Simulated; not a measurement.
**CH2 on Ag(100), ontop start, 2x2 cell: work function, bands and core levels**

Wanted: core-level shifts and unfolded surface bands for CH2 on Ag(100), ontop start, 2x2 cell. Spin–orbit coupling is left out of the bands throughout.

Method: DFT, PBE, plane-wave PAW, scalar-relativistic; PAW set soft_1.

Report form: the programs' logs are mostly left out.

## (1) Set-up

The cell holds 5 atoms: 5 Ag. Its edges and angles: a = 2.934 Å, b = 2.934 Å, c = 23.300 Å, α = 90.0°, β = 90.0°, γ = 90.0°. It derives from Ag. Vacuum lies along c.

As a file:

```cif
data_structure
_symmetry_space_group_name_H-M 'P 1'
_symmetry_Int_Tables_number 1
_cell_length_a 2.9345
_cell_length_b 2.9345
_cell_length_c 23.3000
_cell_angle_alpha 90.000
_cell_angle_beta 90.000
_cell_angle_gamma 90.000
_cell_volume 200.64
loop_
_atom_site_label
_atom_site_type_symbol
_atom_site_fract_x
_atom_site_fract_y
_atom_site_fract_z
_atom_site_occupancy
Ag1 Ag 0.00000 0.00000 0.67811 1
Ag2 Ag 0.50000 0.50000 0.58906 1
Ag3 Ag 0.00000 0.00000 0.50000 1
Ag4 Ag 0.50000 0.50000 0.41094 1
Ag5 Ag 0.00000 0.00000 0.32189 1
```

## (2) The clean face

The clean face is the reference for what the added atoms change.

input.yaml

```yaml
crystal:
  lattice:
    - [2.9344931419, 0.0, 0.0]
    - [0.0, 2.9344931419, 0.0]
    - [0.0, 0.0, 23.3]
  atoms:
    - { symbol: Ag, position: [0.0, 0.0, 0.678111588] }
    - { symbol: Ag, position: [0.5, 0.5, 0.589055794] }
    - { symbol: Ag, position: [0.0, 0.0, 0.5] }
    - { symbol: Ag, position: [0.5, 0.5, 0.410944206] }
    - { symbol: Ag, position: [0.0, 0.0, 0.321888412] }
kpoints:
  mp_grid: { grid: [14, 14, 1] }
scf:
  occupations: { method: fermi_dirac, width: 0.05 }
  n_extra_bands: 12
hamiltonian:
  xc: pbe
  pseudopotentials: { kind: paw, paw: { folder: soft_1 } }
output:
  forces: true
  write_potential: true
  volumetric_format: []
  dos:
    projected: true
    de: 0.05
    e_range: [-30, 12]
    method: { smearing: { sigma: 0.1, scheme: gaussian } }
efield:
  axis: 3
  dipole_correction: true
relax:
  f_tol: 0.03
  max_steps: 50
  constraints: [{ sites: [2, 3, 4] }]
```

Command:

```bash
dft run input.yaml --threads 8 --pin off --max-ram 40960MiB --backend cuda --events-out ev --progress --plain --runs-dir out
```

Elapsed: 3.4 s, on 1 × NVIDIA GB200 with 8 threads of Arm Neoverse V2, shared host; peak memory 1.3 GiB; 8.3 s of CPU time.

Step by step:

```csv
step,energy less that of the first step (eV),largest force component (eV/Å)
1,0.0000,0.1216
2,-0.0026,0.0328
3,-0.0028,0.0012
```

Forces are held to the 8 operations that the run works with; a distortion that breaks them can't arise in this run.

The atoms that moved most (Å):

```csv
atom,dx,dy,dz,length
Ag1,0.000,0.000,-0.044,0.044
```

The relaxed structure:

```xyz
5
Lattice="2.9345 0.0000 0.0000 0.0000 2.9345 0.0000 0.0000 0.0000 23.3000" Properties=species:S:1:pos:R:3
Ag    0.0000    0.0000   15.7558
Ag    1.4672    1.4672   13.7260
Ag    0.0000    0.0000   11.6500
Ag    1.4672    1.4672    9.5750
Ag    0.0000    0.0000    7.5000
```

This step gave:

```
free energy                                    : -37952.1866 eV
energy at zero smearing                        : -37952.1809 eV
smearing term TS                               : 0.01150 eV
Fermi energy                                   : 4.927 eV
symmetry operations                            : 8
zero of energy                                 : Fermi level
share of occupied states in no projected shell : 0.0098 of the occupied states in the window
DOS at the Fermi level                         : 1.367 states/eV/cell
work function, upper face                      : 4.201 eV
work function, lower face                      : 4.213 eV
```

The planar mean, electrostatic potential oscillates, so the rows of the table below give means over windows of 2.04 Å about each position, cut where the curve ends. Its maxima inside the range that stand out by 2 % of the span (Å: eV): 8.6: -0.653, 10.6: -0.548, 12.7: -0.550, 14.7: -0.994. Its minima: 7.4: -7.76, 9.5: -7.94, 11.7: -7.86, 13.8: -7.97, 15.7: -7.78.

From the Fermi level. Table of planar mean, electrostatic potential by z; means over each step:

```csv
z (Å),"planar mean, electrostatic potential (eV)"
1.02,4.21
3.06,4.21
5.10,4.01
7.14,-4.16
9.18,-5.21
11.22,-5.17
13.26,-5.22
15.30,-5.29
17.34,2.33
19.38,4.19
21.42,4.20
```

Recipe: projected DOS times atomic cross section and asymmetry factor (linear light, 0° from the polarisation), occupied states only, Fermi edge at 300 K, a Lorentzian width of 0.05 eV growing by 0.03 eV per eV of binding energy, and a resolution of 0.6 eV. Each atom is damped by exp[−depth/(λ cos θ)], θ = 75° from the normal, λ from the universal curve. Curves are cut 10 eV under the photon energy, above any shell that the free atom's threshold puts out of reach, or at the lower edge of the window: 8.9 eV at 21.2 eV, 8.9 eV at 150 eV, 8.9 eV at 1486.7 eV and 8.9 eV at 9251.7 eV. Matrix elements of the solid and inelastic losses aren't modelled, nor non-dipole terms, which matter above 3 keV.

How the area divides among the shells (%):

```csv
shell,21.2 eV,150 eV,1486.7 eV,9251.7 eV
Ag 5s,0.2,11.6,1.7,22.0
Ag 4d,99.6,88.3,98.2,77.7
```

At the Fermi level the DOS is 1.37 states/eV a cell.

## (3) Relaxing the atoms

System of this step: Ag20H2C. The cell holds 23 atoms: 2 H, 1 C and 20 Ag. Its edges and angles: a = 5.869 Å, b = 5.869 Å, c = 25.870 Å, α = 90.0°, β = 90.0°, γ = 90.0°. It derives from Ag. How the cell was made: adsorbate; added: CH2; site: ontop; coverage 0.25 monolayer; cell: 2x2; on one face. Regions: ad, 3 atoms (2 H and 1 C); L1, 4 atoms (4 Ag); L2, 4 atoms (4 Ag); L3, 4 atoms (4 Ag); rest, 8 atoms (8 Ag). Vacuum lies along c.

Levels and vacuum steps follow bond lengths, so the atoms are relaxed first. 12 atoms are held to stand for the bulk. A dipole correction cancels the field between unlike faces.

input.yaml

```yaml
crystal:
  lattice:
    - [5.8689862838, 0.0, 0.0]
    - [0.0, 5.8689862838, 0.0]
    - [0.0, 0.0, 25.87]
  atoms:
    - { symbol: H, position: [0.156687429, 0.0, 0.710088906] }
    - { symbol: H, position: [0.847919562, 0.0, 0.710088906] }
    - { symbol: C, position: [0.000860277, 0.0, 0.686122922] }
    - { symbol: Ag, position: [0.0, 0.0, 0.610746038] }
    - { symbol: Ag, position: [0.5, 0.0, 0.610746038] }
    - { symbol: Ag, position: [0.0, 0.5, 0.610746038] }
    - { symbol: Ag, position: [0.5, 0.5, 0.610746038] }
    - { symbol: Ag, position: [0.25, 0.25, 0.530537302] }
    - { symbol: Ag, position: [0.75, 0.25, 0.530537302] }
    - { symbol: Ag, position: [0.25, 0.75, 0.530537302] }
    - { symbol: Ag, position: [0.75, 0.75, 0.530537302] }
    - { symbol: Ag, position: [0.0, 0.0, 0.450328566] }
    - { symbol: Ag, position: [0.5, 0.0, 0.450328566] }
    - { symbol: Ag, position: [0.0, 0.5, 0.450328566] }
    - { symbol: Ag, position: [0.5, 0.5, 0.450328566] }
    - { symbol: Ag, position: [0.25, 0.25, 0.37011983] }
    - { symbol: Ag, position: [0.75, 0.25, 0.37011983] }
    - { symbol: Ag, position: [0.25, 0.75, 0.37011983] }
    - { symbol: Ag, position: [0.75, 0.75, 0.37011983] }
    - { symbol: Ag, position: [0.0, 0.0, 0.289911094] }
    - { symbol: Ag, position: [0.5, 0.0, 0.289911094] }
    - { symbol: Ag, position: [0.0, 0.5, 0.289911094] }
    - { symbol: Ag, position: [0.5, 0.5, 0.289911094] }
kpoints:
  mp_grid: { grid: [6, 6, 1] }
scf:
  occupations: { method: fermi_dirac, width: 0.05 }
  n_extra_bands: 17
hamiltonian:
  xc: pbe
  pseudopotentials: { kind: paw, paw: { folder: soft_1 } }
output:
  forces: true
  write_potential: true
  volumetric_format: []
efield:
  axis: 3
  dipole_correction: true
relax:
  f_tol: 0.03
  max_steps: 45
  constraints: [{ sites: [11, 12, 13, 14, 15, 16, 17, 18, 19, 20, 21, 22] }]
```

Wall time 6.9 s (1 × NVIDIA GB200 with 8 threads); peak memory 1.7 GiB.

The steps of the relaxation:

```csv
step,energy less that of the first step (eV),largest force component (eV/Å)
1,0.0000,1.1540
2,-0.0625,0.4449
3,-0.0705,0.0871
4,-0.0708,0.0550
5,-0.0709,0.0010
```

Forces are held to the 2 operations that the run works with; a distortion that breaks them can't arise in this run.

The atoms that moved most (Å):

```csv
atom,dx,dy,dz,length
Ag5,0.000,0.000,-0.099,0.099
Ag6,0.000,0.000,0.088,0.088
C3,0.001,0.000,0.083,0.083
Ag7,0.000,0.000,-0.083,0.083
H2,-0.010,0.000,0.078,0.079
H1,-0.003,0.000,0.074,0.074
Ag9,0.020,0.004,0.001,0.020
Ag11,0.020,-0.004,0.001,0.020
```

Final coordinates:

```cif
data_structure
_symmetry_space_group_name_H-M 'P 1'
_symmetry_Int_Tables_number 1
_cell_length_a 5.8690
_cell_length_b 5.8690
_cell_length_c 25.8700
_cell_angle_alpha 90.000
_cell_angle_beta 90.000
_cell_angle_gamma 90.000
_cell_volume 891.09
loop_
_atom_site_label
_atom_site_type_symbol
_atom_site_fract_x
_atom_site_fract_y
_atom_site_fract_z
_atom_site_occupancy
H1 H 0.15624 0.00000 0.71295 1
H2 H 0.84620 0.00000 0.71311 1
C3 C 0.00099 0.00000 0.68934 1
Ag4 Ag 0.99991 0.00000 0.61097 1
Ag5 Ag 0.49993 0.00000 0.60691 1
Ag6 Ag 0.00008 0.50000 0.61416 1
Ag7 Ag 0.50006 0.50000 0.60755 1
Ag8 Ag 0.24668 0.25073 0.53055 1
Ag9 Ag 0.75334 0.25070 0.53056 1
Ag10 Ag 0.24668 0.74927 0.53055 1
Ag11 Ag 0.75334 0.74930 0.53056 1
Ag12 Ag 0.00000 0.00000 0.45033 1
Ag13 Ag 0.50000 0.00000 0.45033 1
Ag14 Ag 0.00000 0.50000 0.45033 1
Ag15 Ag 0.50000 0.50000 0.45033 1
Ag16 Ag 0.25000 0.25000 0.37012 1
Ag17 Ag 0.75000 0.25000 0.37012 1
Ag18 Ag 0.25000 0.75000 0.37012 1
Ag19 Ag 0.75000 0.75000 0.37012 1
Ag20 Ag 0.00000 0.00000 0.28991 1
Ag21 Ag 0.50000 0.00000 0.28991 1
Ag22 Ag 0.00000 0.50000 0.28991 1
Ag23 Ag 0.50000 0.50000 0.28991 1
```

This step gave:

```
free energy               : -152089.0393 eV
energy at zero smearing   : -152089.0100 eV
smearing term TS          : 0.05854 eV
Fermi energy              : 4.060 eV
symmetry operations       : 2
work function, upper face : 4.360 eV
work function, lower face : 4.295 eV
```

The relaxation ends 3.1 meV an atom lower, with a largest force component of 9.8e-4 eV/Å on the free atoms. Between step 2 and this run (23 atoms) the value for the work function, upper face moves from 4.20 eV to 4.36 eV (+4 %).

## (4) Bands by layer

The main run: bands along the zone's path, each state's share in the top and middle regions, the DOS and the planar potential. The cell holds 4 small cells, so the bands are unfolded.

input.yaml

```yaml
crystal:
  lattice:
    - [5.8689862838, 0.0, 0.0]
    - [0.0, 5.8689862838, 0.0]
    - [0.0, 0.0, 25.87]
  atoms:
    - { symbol: H, position: [0.1562390833, 0.0, 0.7129537143] }
    - { symbol: H, position: [0.846204452, 0.0, 0.7131102161] }
    - { symbol: C, position: [0.0009904974, 0.0, 0.6893365781] }
    - { symbol: Ag, position: [-8.65817e-05, 0.0, 0.6109658565] }
    - { symbol: Ag, position: [0.4999347562, 0.0, 0.6069063094] }
    - { symbol: Ag, position: [8.07981e-05, 0.5, 0.6141575797] }
    - { symbol: Ag, position: [0.5000582463, 0.5, 0.6075538341] }
    - { symbol: Ag, position: [0.2466769276, 0.250731862, 0.5305512499] }
    - { symbol: Ag, position: [0.7533429631, 0.2507047234, 0.5305636567] }
    - { symbol: Ag, position: [0.2466769276, 0.749268138, 0.5305512499] }
    - { symbol: Ag, position: [0.7533429631, 0.7492952766, 0.5305636567] }
    - { symbol: Ag, position: [0.0, 0.0, 0.450328566] }
    - { symbol: Ag, position: [0.5, 0.0, 0.450328566] }
    - { symbol: Ag, position: [0.0, 0.5, 0.450328566] }
    - { symbol: Ag, position: [0.5, 0.5, 0.450328566] }
    - { symbol: Ag, position: [0.25, 0.25, 0.37011983] }
    - { symbol: Ag, position: [0.75, 0.25, 0.37011983] }
    - { symbol: Ag, position: [0.25, 0.75, 0.37011983] }
    - { symbol: Ag, position: [0.75, 0.75, 0.37011983] }
    - { symbol: Ag, position: [0.0, 0.0, 0.289911094] }
    - { symbol: Ag, position: [0.5, 0.0, 0.289911094] }
    - { symbol: Ag, position: [0.0, 0.5, 0.289911094] }
    - { symbol: Ag, position: [0.5, 0.5, 0.289911094] }
kpoints:
  mp_grid: { grid: [6, 6, 1] }
scf:
  occupations: { method: fermi_dirac, width: 0.05 }
  n_extra_bands: 26
hamiltonian:
  xc: pbe
  pseudopotentials: { kind: paw, paw: { folder: soft_1 } }
output:
  forces: true
  write_potential: true
  volumetric_format: []
  dos:
    projected:
      site_lists:
        adsorbate: [0, 1, 2]
        layer_1: [3, 4, 5, 6]
        layer_2: [7, 8, 9, 10]
        layer_3: [11, 12, 13, 14]
        other_layers: [15, 16, 17, 18, 19, 20, 21, 22]
    de: 0.05
    e_range: [-30, 12]
    method: { smearing: { sigma: 0.15, scheme: gaussian } }
  eigenstates:
    kpoints:
      - [0.0, 0.0, 0.0]
      - [-0.07142857, -0.07142857, 0.0]
      - [-0.14285714, -0.14285714, 0.0]
      - [-0.21428571, -0.21428571, 0.0]
      - [-0.28571429, -0.28571429, 0.0]
      - [-0.35714286, -0.35714286, 0.0]
      # [... 24 more points ...]
      - [0.0, -0.2, 0.0]
      - [0.0, -0.1, 0.0]
    e_range: [-8.0, 4.0]
    unfold:
      supercell_matrix: [[2, 0, 0], [0, 2, 0], [0, 0, 1]]
      layers:
        axis: 3
        edges: [0.135292, 0.429357, 0.429457, 0.568958, 0.569058, 0.867727]
efield:
  axis: 3
  dipole_correction: true
```

The job ended after 7.8 s (1 × NVIDIA GB200 with 8 threads; peak memory 4.4 GiB; 36 s of CPU time).

Numbers from this step:

```
share of occupied states in no projected shell : 0.0102 of the occupied states in the window
DOS at the Fermi level                         : 7.009 states/eV/cell
```

A(k,E), total over k along the path and E. Zero: Fermi level.

Ten even steps from '_' (0.1 eV⁻¹) to '@' (12.6 eV⁻¹), each cell a mean:
```
____....__________________________________..............________..____
::....____________________________________________________..__::__..::
__..________________________________________..__________..__::__::..__
______..____________________________________..________....::__::______
____..________________________________________..____........::________
______________________________________________..::::....::::__________
______..______________________________________....::--::______________
__________..____________________________________--::..________________
________..____________________________________..______________________
____________..________________________________..______________________
______________..__..______......____________::________________________
**++==::....::..::..::::..::::::..::::....--......____......::::==++**
##%%@@@@%%++--==--==++**##%%%%%%%%**++++##**########********##%%@@%%##
++++++++##@@@@%%########%%%%%%%%%%%%####**++++++++++++++++**##**++++++
....::::--==++##%%%%##**++++==++++++##@@%%##****++++++**%%##==--::....
::::::----++************++++++++++**######%%%%@@@@@@%%##++----::::::::
----==++++**##@@@@##++==----------------------------==++++++++++==----
++++******++==----==++==============++====------------==++******++++++
====--::..________....::----------::::::::::::::::::::........::======
____________________....__________....________________________________
________________________..........____________________________________
______________________________________________________________________
```
Columns: k along the path (Å⁻¹) from 0 to 3.66; rows upwards: E (eV) from -7.7 to 3.07.

A(k,E), top over k along the path and E. Zero: Fermi level.

Values in eV⁻¹, 12 rows by 16 columns, each cell a mean:
```
0.19 0.26 0.14 0.12 0.20 0.21 0.06 0.13 0.23 0.22 0.35 0.35 0.23 0.31 0.41 0.16
0.15 0.20 0.20 0.15 0.18 0.25 0.37 0.31 0.20 0.12 0.20 0.13 0.27 0.49 0.29 0.18
0.20 0.21 0.23 0.19 0.15 0.20 0.26 0.24 0.13 0.18 0.39 0.53 0.67 0.38 0.20 0.18
0.15 0.30 0.29 0.26 0.24 0.22 0.13 0.19 0.26 0.25 0.29 0.65 0.47 0.26 0.23 0.16
0.19 0.16 0.28 0.22 0.20 0.19 0.23 0.18 0.18 0.18 0.38 0.24 0.11 0.14 0.10 0.18
0.20 0.18 0.27 0.29 0.24 0.25 0.28 0.26 0.18 0.27 0.30 0.13 0.14 0.11 0.17 0.21
1.57 1.43 0.85 0.78 0.93 1.35 1.52 1.41 1.13 1.14 1.04 0.98 0.86 0.93 1.43 1.57
1.22 1.45 2.11 2.34 2.16 1.89 1.75 1.85 2.23 2.21 1.82 1.79 1.87 1.99 1.46 1.22
0.86 1.07 1.49 1.80 1.81 1.30 1.09 1.22 1.36 1.32 1.52 1.64 1.80 1.52 1.10 0.87
1.58 1.43 1.09 0.91 1.05 1.36 1.41 1.36 1.26 1.19 1.08 1.00 0.95 1.05 1.40 1.58
0.31 0.24 0.18 0.15 0.21 0.31 0.38 0.35 0.28 0.26 0.30 0.31 0.25 0.22 0.26 0.31
0.03 0.03 0.03 0.03 0.03 0.06 0.10 0.08 0.03 0.03 0.03 0.03 0.03 0.03 0.03 0.03
```
Columns: k along the path (Å⁻¹) from 0 to 3.66; rows upwards: E (eV) from -7.7 to 3.07.

A(k,E), middle over k along the path and E. Zero: Fermi level.

Values in eV⁻¹, 12 rows by 16 columns, each cell a mean:
```
0.55 0.42 0.15 0.10 0.14 0.11 0.02 0.07 0.15 0.27 0.18 0.15 0.14 0.25 0.45 0.44
0.40 0.18 0.18 0.14 0.12 0.14 0.19 0.17 0.12 0.09 0.30 0.04 0.16 0.50 0.72 0.54
0.09 0.29 0.19 0.17 0.11 0.11 0.11 0.11 0.10 0.18 0.41 0.24 0.59 0.85 0.34 0.06
0.04 0.26 0.21 0.17 0.19 0.14 0.07 0.12 0.18 0.13 0.31 1.30 1.18 0.35 0.05 0.04
0.06 0.13 0.31 0.24 0.20 0.19 0.20 0.18 0.17 0.17 0.44 0.46 0.12 0.06 0.05 0.06
0.19 0.15 0.34 0.34 0.31 0.28 0.32 0.29 0.22 0.26 0.53 0.13 0.12 0.12 0.15 0.19
3.61 2.97 1.61 1.22 1.32 1.79 2.12 1.92 1.58 1.86 1.84 1.83 1.79 2.05 2.87 3.60
1.56 2.13 3.05 3.24 3.19 3.31 3.27 3.28 3.17 2.82 2.22 2.15 2.23 2.65 2.26 1.56
0.91 1.17 2.20 3.28 3.29 2.63 2.34 2.58 3.26 3.59 3.74 3.82 3.49 2.03 1.15 0.91
2.78 3.13 3.02 2.60 2.46 2.23 1.87 2.01 2.11 2.01 1.75 1.64 2.17 2.98 3.12 2.78
0.94 0.48 0.20 0.15 0.54 0.87 1.04 0.95 0.82 0.51 0.54 0.54 0.27 0.23 0.49 0.95
0.07 0.06 0.05 0.05 0.06 0.28 0.53 0.39 0.09 0.06 0.05 0.05 0.05 0.05 0.06 0.07
```
Columns: k along the path (Å⁻¹) from 0 to 3.66; rows upwards: E (eV) from -7.7 to 3.07.

[end of part 1 of 3]

[Logs are printed without paths, hosts, clocks, repeated set-up lines and the standing remarks that a program may print on its own settings, such as how far it seeks lower states.]

[Hosts, paths, dates, database ids (printed as entryN), source tags and the programs' standing remarks are cut or masked in the printed files.]

[Maps of the electrostatic potential energy from the program leave out the sawtooth potential of an applied field or a dipole correction, so their vacuum need not be flat; work functions include it.]
